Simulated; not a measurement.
# H on Al(111): change of the work function, part 4 of 5

Wanted: Δφ(θ) for H/Al(111), starting from the hcp site.

Plane-wave DFT, PBE, built-in PAW (the session's first sound run).

So far, work function, upper face (eV): step 2 (the clean slab) 4.02; step 3 (37 atoms, coverage 0.111 ML, cell 3x3) 4.03; step 4 (17 atoms, coverage 0.25 ML, cell 2x2) 4.02.

## 5. The covered slab, k-mesh 6×6×1, coverage 0.5 ML

System of this step: Al8H (H/Al(111)). The cell holds 18 atoms: 16 Al and 2 H. Cell: a = 5.728 Å, b = 5.728 Å, c = 25.458 Å, α = 90.0°, β = 90.0°, γ = 60.0°. Vacuum lies along c.

Another coverage, to see how the dipoles act on each other as their distance changes.

input.yaml

```yaml
crystal:
  lattice:
    - [5.7275649276, 0.0, 0.0]
    - [2.8637824638, 4.9602167292, 0.0]
    - [0.0, 0.0, 25.4575123157]
  atoms:
    - { symbol: Al, position: [0.0, 0.0, 0.3535302228] }
    - { symbol: Al, position: [0.1666666667, 0.1666666667, 0.4453800689] }
    - { symbol: Al, position: [0.3333333333, 0.3333333333, 0.5351646145] }
    - { symbol: Al, position: [0.0, 0.0, 0.6268292093] }
    - { symbol: Al, position: [0.0, 0.5, 0.3535302228] }
    - { symbol: Al, position: [0.1666666667, 0.6666666667, 0.4453800689] }
    - { symbol: Al, position: [0.3333333333, 0.8333333333, 0.5351646145] }
    - { symbol: Al, position: [0.0, 0.5, 0.6268292093] }
    - { symbol: Al, position: [0.5, 0.0, 0.3535302228] }
    - { symbol: Al, position: [0.6666666667, 0.1666666667, 0.4453800689] }
    - { symbol: Al, position: [0.8333333333, 0.3333333333, 0.5351646145] }
    - { symbol: Al, position: [0.5, 0.0, 0.6268292093] }
    - { symbol: Al, position: [0.5, 0.5, 0.3535302228] }
    - { symbol: Al, position: [0.6666666667, 0.6666666667, 0.4453800689] }
    - { symbol: Al, position: [0.8333333333, 0.8333333333, 0.5351646145] }
    - { symbol: Al, position: [0.5, 0.5, 0.6268292093] }
    - { symbol: H, position: [0.3333333333, 0.3333333333, 0.6464697772] }
    - { symbol: H, position: [0.8333333333, 0.3333333333, 0.6464697772] }
kpoints:
  mp_grid: { grid: [6, 6, 1] }
hamiltonian:
  xc: pbe
scf:
  occupations: { method: fermi_dirac, width: 0.1 }
  convergence: { dr2_threshold: 1.0e-08 }
efield:
  axis: 3
  dipole_correction: true
  ramp_position: 0.97
  ramp_width: 0.06
relax:
  f_tol: 0.02
  max_steps: 60
  constraints: [{ sites: [0, 1, 4, 5, 8, 9, 12, 13] }]
output:
  bader: true
  dos: { projected: true, e_range: [-8, 4] }
  write_potential: true
  write_density: true
  volumetric_format: npy
```

Started as:

```
dft run input.yaml --threads 4 --pin off --max-ram 6144MiB --backend cpu --events-out ev --progress --plain --runs-dir out
```

Numbers of over 12 decimals in the logs are rounded to 6 here.

The program printed:

```text
[...]
Crystal: 18 atoms, lattice volume = 723.247 Å³
Basis set: ecut = 420 eV, 14221 PW (Γ), exchange–correlation on 80×80×360 points (8 copies of the dense FFT grid, shifted against one another)
Bands: 43, of which v1, the nominal top of the filled ones, is band 25 counted from 1 (24 counted from 0)
Symmetry: 4 space group operations
[...]
2     Al      0.0162     0.0000
     3     Al      0.3591     0.0000
     4     Al      0.0228     0.0000
     5     Al     -0.0426     0.0000
     6     Al     -0.0057     0.0000
     7     Al      0.5493     0.0008
[...]
14     Al     -0.0057     0.0000
    15     Al      0.5493     0.0008
    16      H     -0.9043     0.0008
    17      H     -0.9042     0.0008
  estimated error of the sums over rays = 3.8e-4 e
[key lines of the parts left out:]
SCF converged after 6 iterations
Free energy (F): -8628.135933 eV
Fermi energy:    0.440225 eV
Dipole field:    D = 0.000353 V/Å  (p = 0.001412 e·Å, saw-weighted, corrected)
Work function:   Φ+ = 4.0423 eV   Φ− = 4.0513 eV
```

Run time: 71 s. Hardware: 4 threads of Intel Xeon 6975P-C (Granite Rapids), shared host; peak memory 1.3 GiB; 4.6 min of CPU time.

Step by step:

```
step  energy less that of the first step (eV)  largest force component (eV/Å)
   1                                   0.0000                          1.1877
   2                                  -0.5033                          0.6840
   3                                  -0.6979                          0.1633
   4                                  -0.7368                          0.1676
   5                                  -0.7545                          0.0571
   6                                  -0.7575                          0.0261
   7                                  -0.7591                          0.0125
   8                                  -0.7600                          0.0172
```

The run keeps the 4 symmetry operations that it works with, so distortions that break them were not tested.

The atoms that moved most (Å):

```
atom     dx      dy     dz  length
 H18  0.000  -0.267  0.601   0.657
 H17  0.000  -0.267  0.601   0.657
 Al8  0.000  -0.058  0.117   0.130
Al16  0.000  -0.058  0.117   0.130
Al12  0.000  -0.109  0.006   0.110
 Al4  0.000  -0.109  0.006   0.110
 Al3  0.000   0.045  0.071   0.084
Al11  0.000   0.045  0.071   0.084
```

Final coordinates:

```xyz
18
Lattice="5.7276 0.0000 0.0000 2.8638 4.9602 0.0000 0.0000 0.0000 25.4575" Properties=species:S:1:pos:R:3
Al    0.0000    0.0000    9.0000
Al    1.4319    0.8267   11.3383
Al    2.8638    1.6986   13.6951
Al    0.0000   -0.1094   15.9637
Al    1.4319    2.4801    9.0000
Al    2.8638    3.3068   11.3383
Al    4.2957    4.1559   13.5800
Al    1.4319    2.4218   16.0742
Al    2.8638    0.0000    9.0000
Al    4.2957    0.8267   11.3383
Al    5.7276    1.6986   13.6951
Al    2.8638   -0.1094   15.9637
Al    4.2957    2.4801    9.0000
Al    5.7276    3.3068   11.3383
Al    7.1595    4.1559   13.5800
Al    4.2957    2.4218   16.0742
H     2.8638    1.3864   17.0583
H     5.7276    1.3864   17.0583
```

The density of states has structure finer than the step of the table below, so its rows give means over 0.25 eV, whole bins alone (the curve runs from -8 to 1.98 eV). Peaks (eV: height): -3.220: 10.3, -2.740: 13.5, -1.890: 12.1, -1.200: 10.5, 0.030: 13.1, 0.660: 10.4, 1.230: 10.1.

The density of states by energy, zero at the Fermi level; means over each step:

energy (eV), density of states (states/eV a cell) and a bar from the least value:
```
    -7.75        3.2 
    -7.50        4.9 #########
    -7.25        3.2 
    -7.00        3.1 
    -6.75        4.9 #########
    -6.50        5.7 #############
    -6.25        5.2 ###########
    -6.00        3.4 #
    -5.75        5.8 ##############
    -5.50        3.6 ###
    -5.25        4.1 #####
    -5.00        5.5 ############
    -4.75        5.6 #############
    -4.50        5.1 ##########
    -4.25        4.8 ########
    -4.00        5.3 ###########
    -3.75        5.6 #############
    -3.50        5.9 ##############
    -3.25        5.3 ###########
    -3.00        5.5 ############
    -2.75        9.0 ##############################
    -2.50        5.5 ############
    -2.25        4.1 #####
    -2.00        6.6 ##################
    -1.75        6.9 ###################
    -1.50        5.2 ###########
    -1.25        7.6 #######################
    -1.00        7.0 ####################
    -0.75        6.7 ##################
    -0.50        8.0 #########################
    -0.25        6.6 ##################
     0.00        7.7 #######################
     0.25        8.3 ##########################
     0.50        6.8 ###################
     0.75        7.2 #####################
     1.00        5.8 #############
     1.25        7.8 ########################
     1.50        7.8 ########################
     1.75        7.7 #######################
```

The relaxation took 8 steps and lowered the energy by 0.76 eV; the largest force on the free atoms ends at 0.017 eV/Å.

The covered face has 4.04 eV, +0.02 eV against the clean one; the bare back face has moved by +0.03 eV, a measure of how thin the slab is.

## 6. The covered slab, k-mesh 12×12×1, coverage 1 ML

System of this step: Al4H (H/Al(111)). The cell holds 5 atoms: 4 Al and 1 H. Its edges and angles: a = 2.864 Å, b = 2.864 Å, c = 25.458 Å, α = 90.0°, β = 90.0°, γ = 60.0°. Vacuum lies along c.

Another coverage, to see how the dipoles act on each other as their distance changes.

input.yaml, the sections that differ from step 5:

```yaml
crystal:
  lattice:
    - [2.8637824638, 0.0, 0.0]
    - [1.4318912319, 2.4801083646, 0.0]
    - [0.0, 0.0, 25.4575123157]
  atoms:
    - { symbol: Al, position: [0.0, 0.0, 0.3535302228] }
    - { symbol: Al, position: [0.3333333333, 0.3333333333, 0.4453800689] }
    - { symbol: Al, position: [0.6666666667, 0.6666666667, 0.5351646145] }
    - { symbol: Al, position: [0.0, 0.0, 0.6268292093] }
    - { symbol: H, position: [0.6666666667, 0.6666666667, 0.6464697772] }
kpoints:
  mp_grid: { grid: [12, 12, 1] }
relax:
  f_tol: 0.02
  max_steps: 60
  constraints: [{ sites: [0, 1] }]
output:
  bader: true
  write_potential: true
  write_density: true
  volumetric_format: npy
# hamiltonian, scf, efield: as in step 5
```

The program printed:

```text
[...]
Crystal: 5 atoms, lattice volume = 180.812 Å³
Basis set: ecut = 420 eV, 3541 PW (Γ), exchange–correlation on 40×40×360 points (8 copies of the dense FFT grid, shifted against one another)
Bands: 12, of which v1, the nominal top of the filled ones, is band 7 counted from 1 (6 counted from 0)
Symmetry: 6 space group operations
[...]
- { symbol: Al, position: [-1.63837851053351e-17, -1.850371707762447e-17, 0.630051] }
    - { symbol: H, position: [0.666667, 0.666667, 0.670903] }
--- Bader charges: 5 sites ---
  site symbol  charge [e]  shift [e]
     0     Al      0.0093     0.0000
     1     Al     -0.0198     0.0000
     2     Al      0.0342     0.0000
     3     Al      0.8837     0.0005
     4      H     -0.9075     0.0005
  estimated error of the sums over rays = 4.9e-4 e
[key lines of the parts left out:]
SCF converged after 7 iterations
Free energy (F): -2164.795587 eV
Fermi energy:    0.455929 eV
Dipole field:    D = -0.001514 V/Å  (p = -0.001513 e·Å, saw-weighted, corrected)
Work function:   Φ+ = 4.1518 eV   Φ− = 4.1133 eV
```

Elapsed: 10 s, on 4 threads; peak memory 0.47 GiB; 38 s of CPU time.

Relaxation path:

```
step  energy less that of the first step (eV)  largest force component (eV/Å)
   1                                   0.0000                          1.3443
   2                                  -0.2795                          0.8381
   3                                  -0.3807                          0.3667
   4                                  -0.4038                          0.0546
   5                                  -0.4079                          0.0135
   6                                  -0.4083                          0.0032
```

Forces are held to the 6 operations that the run works with; a distortion that breaks them can't arise in this run.

The atoms that moved most (Å):

```
atom     dx     dy     dz  length
  H5  0.000  0.000  0.622   0.622
 Al4  0.000  0.000  0.082   0.082
 Al3  0.000  0.000  0.026   0.026
```

Final coordinates:

```xyz
5
Lattice="2.8638 0.0000 0.0000 1.4319 2.4801 0.0000 0.0000 0.0000 25.4575" Properties=species:S:1:pos:R:3
Al    0.0000    0.0000    9.0000
Al    1.4319    0.8267   11.3383
Al    2.8638    1.6534   13.6498
Al    0.0000    0.0000   16.0395
H     2.8638    1.6534   17.0795
```

Running mean over 2.338 Å of the planar mean; the ramp of the sawtooth is left out. Electron's electrostatic potential energy less the Fermi level against z:

```
z (Å)  electron's electrostatic potential energy less the Fermi level (eV)
    3                                                                 4.11
    4                                                                 4.11
    5                                                                 4.10
    6                                                                 4.01
    7                                                                 2.97
    8                                                                -1.37
    9                                                                -4.44
   10                                                                -4.60
   11                                                                -4.61
   12                                                                -4.67
   13                                                                -4.66
   14                                                                -4.45
   15                                                                -4.43
   16                                                                -5.24
   17                                                                -2.83
   18                                                                 1.92
   19                                                                 3.99
   20                                                                 4.14
   21                                                                 4.15
   22                                                                 4.15
```

The relaxation took 6 steps and lowered the energy by 0.41 eV; the largest force on the free atoms ends at 0.0032 eV/Å.

The covered face has 4.15 eV, +0.13 eV against the clean one; the bare back face has moved by +0.09 eV, a measure of how thin the slab is.

## 7. Work function against coverage

This step: plane-wave DFT, PBE, built-in PAW; work function against coverage.

The runs are now put side by side.

This step gave:

```
work function of the clean face     : 4.021 eV
largest change of the work function : 0.1313 eV
```

The work function of the covered face by coverage:

```
coverage (adsorbates/nm²)  work function of the covered face (eV)
                     0.00                                    4.02
                     1.56                                    4.03
                     3.52                                    4.02
                     7.04                                    4.04
                    14.08                                    4.15
```

The dipole per adsorbate comes from the change of the cell's dipole. Coverage, by row:

```
coverage (1/nm²)  coverage (ML)  work function (eV)  change (eV)  dipole per adsorbate, positive end outwards (debye)  mean height of the added atoms over the highest substrate atom (Å)
           1.564         0.1111               4.028     0.007055                                                    0                                                               1.087
            3.52           0.25               4.016    -0.004666                                                0.007                                                               1.052
            7.04            0.5               4.042      0.02181                                                0.004                                                              0.9841
           14.08              1               4.152       0.1313                                               -0.007                                                                1.04
```

## 8. The 0.25 ML cell at another level of theory, cutoff 500 eV, functional r2SCAN

This step: plane-wave DFT, r2SCAN, built-in PAW.

System of this step: Al16H (H/Al(111)). The cell holds 17 atoms: 16 Al and 1 H. Its edges and angles: a = 5.728 Å, b = 5.728 Å, c = 25.458 Å, α = 90.0°, β = 90.0°, γ = 60.0°. Vacuum lies along c.

The geometry is kept and the functional is r2SCAN; other changes against the main runs: cutoff 420 → 500.

input.yaml

```yaml
crystal:
  lattice:
    - [5.7275649276, 0.0, 0.0]
    - [2.8637824638, 4.9602167292, 0.0]
    - [0.0, 0.0, 25.4575123157]
  atoms:
    - { symbol: Al, position: [0.0, 0.0, 0.3535302228] }
    - { symbol: Al, position: [0.1666666667, 0.1666666667, 0.4453800689] }
    - { symbol: Al, position: [0.3333333333, 0.3333333333, 0.5376069892] }
    - { symbol: Al, position: [0.0, 0.0, 0.6254385327] }
    - { symbol: Al, position: [0.0, 0.5, 0.3535302228] }
    - { symbol: Al, position: [0.1666666667, 0.6666666667, 0.4453800689] }
    - { symbol: Al, position: [0.336255982, 0.831872009, 0.5344419571] }
    - { symbol: Al, position: [-0.0007960233, 0.5003980117, 0.628913586] }
    - { symbol: Al, position: [0.5, 0.0, 0.3535302228] }
    - { symbol: Al, position: [0.6666666667, 0.1666666667, 0.4453800689] }
    - { symbol: Al, position: [0.831872009, 0.336255982, 0.5344419571] }
    - { symbol: Al, position: [0.5003980117, -0.0007960233, 0.628913586] }
    - { symbol: Al, position: [0.5, 0.5, 0.3535302228] }
    - { symbol: Al, position: [0.6666666667, 0.6666666667, 0.4453800689] }
    - { symbol: Al, position: [0.831872009, 0.831872009, 0.5344419571] }
    - { symbol: Al, position: [0.5003980117, 0.5003980117, 0.628913586] }
    - { symbol: H, position: [0.3333333333, 0.3333333333, 0.6702319092] }
kpoints:
  mp_grid: { grid: [6, 6, 1] }
hamiltonian:
  xc: r2scan
scf:
  occupations: { method: fermi_dirac, width: 0.1 }
  convergence: { dr2_threshold: 1.0e-08 }
efield:
  axis: 3
  dipole_correction: true
  ramp_position: 0.97
  ramp_width: 0.06
output:
  write_potential: true
  write_density: true
  volumetric_format: npy
```

The program printed:

```text
[...]
Crystal: 17 atoms, lattice volume = 723.247 Å³
Basis set: ecut = 500 eV, 18429 PW (Γ), exchange–correlation on 180×180×768 points (64 copies of the dense FFT grid, shifted against one another)
Bands: 42, of which v1, the nominal top of the filled ones, is band 25 counted from 1 (24 counted from 0)
Symmetry: 6 space group operations
[...]
k-points: 7 of 36 (time reversal used)
[...]
SCF iter   1: F=—  HF=-8658.594169 eV  |F-HF|=—  |Δ(HF+E_count)|=         —  Δρ=2.62e-3  dr2=2.64e-1  dr2_τ=6.05e-2  ethr=1.77e-3  p=-0.015 e·Å  D=-3.78e-3 V/Å  ΔV_dip=0.10 eV  dr2_dipole=2.44e-2  V_vac-E_F(+/−)=4.06/3.96 eV  ⟨swp⟩=15.6  Hψ=2165  notcnv=0  defer=3
[...]
SCF iter   8: F=-8658.683843 eV  HF=-8658.683843 eV  |F-HF|=4.91e-11  |Δ(HF+E_count)|=   6.77e-9  Δρ=2.06e-7  dr2=8.40e-10  dr2_τ=2.16e-12  ethr=2.04e-11  p=0.005 e·Å  D=1.17e-3 V/Å  ΔV_dip=-0.03 eV  dr2_dipole=1.61e-10  V_vac-E_F(+/−)=4.04/4.07 eV  ⟨swp⟩=4.6  Hψ=623  notcnv=0
SCF 1 converged in 8 iterations: F = -8658.683843 eV  dr2 = 8.40e-10
[...]
SCF converged after 8 iterations
Free energy (F): -8658.683843 eV
[...]
Internal energy: -8658.457825 eV  (E = F + TS)
E sigma→0 (E₀):  -8658.570834 eV
Entropy (-TS):   -0.226019 eV (-13.295 meV/atom)
Fermi energy:    0.417537 eV
Dipole field:    D = 0.001162 V/Å  (p = 0.004645 e·Å, saw-weighted, corrected)
Work function:   Φ+ = 4.0395 eV   Φ− = 4.0690 eV
[...]
--- Band table (eV; the first three rows and the last of 7) ---
  k-point 0: bands = [... 21 lower, -1.6737, -1.6737, -1.0160, 0.0533, 0.3254, 0.3254, 0.4731, 0.5765, ... 13 higher]
  k-point 1: bands = [... 21 lower, -0.9582, -0.8824, -0.7807, -0.2728, -0.0679, 0.1889, 0.6981, 1.2352, ... 13 higher]
  k-point 2: bands = [... 21 lower, -0.5930, -0.0762, 0.1073, 0.6047, 0.6525, 1.0100, 1.1361, 1.3476, ... 13 higher]
  k-point 6: bands = [... 21 lower, -0.3807, -0.3578, 0.8727, 0.8972, 1.6330, 1.7414, 2.2845, 2.4820, ... 13 higher]
```

Run time: 9.5 s. Hardware: 4 threads; peak memory 2.4 GiB.

Numbers from this step:

| Property | Result |
| --- | --- |
| energy at zero smearing | -8658.5708 eV |
| work function, upper face | 4.039 eV |
| work function, lower face | 4.069 eV |
| dipole along the normal | 0.004645 e·Å |
| step between the vacuum levels | -0.02958 eV |

The work function comes to 4.04 eV, +0.02 eV from the first level.

(Continued in part 5 of 5.)

[Logs are printed without paths, hosts, clocks, repeated set-up lines and the standing remarks that a program may print on its own settings, such as how far it seeks lower states.]

[Hosts, paths, dates, database ids (printed as entryN), source tags and the programs' standing remarks are cut or masked in the printed files.]

[Maps of the electrostatic potential energy from the program leave out the sawtooth potential of an applied field or a dipole correction, so their vacuum need not be flat; planar profiles and work functions include it.]

[The density of states shown here was stored with 400 of the rows of the run's finer table, so its peaks can read low, often by over a quarter, or be missed, and its means over a window can be off by a tenth or more.]
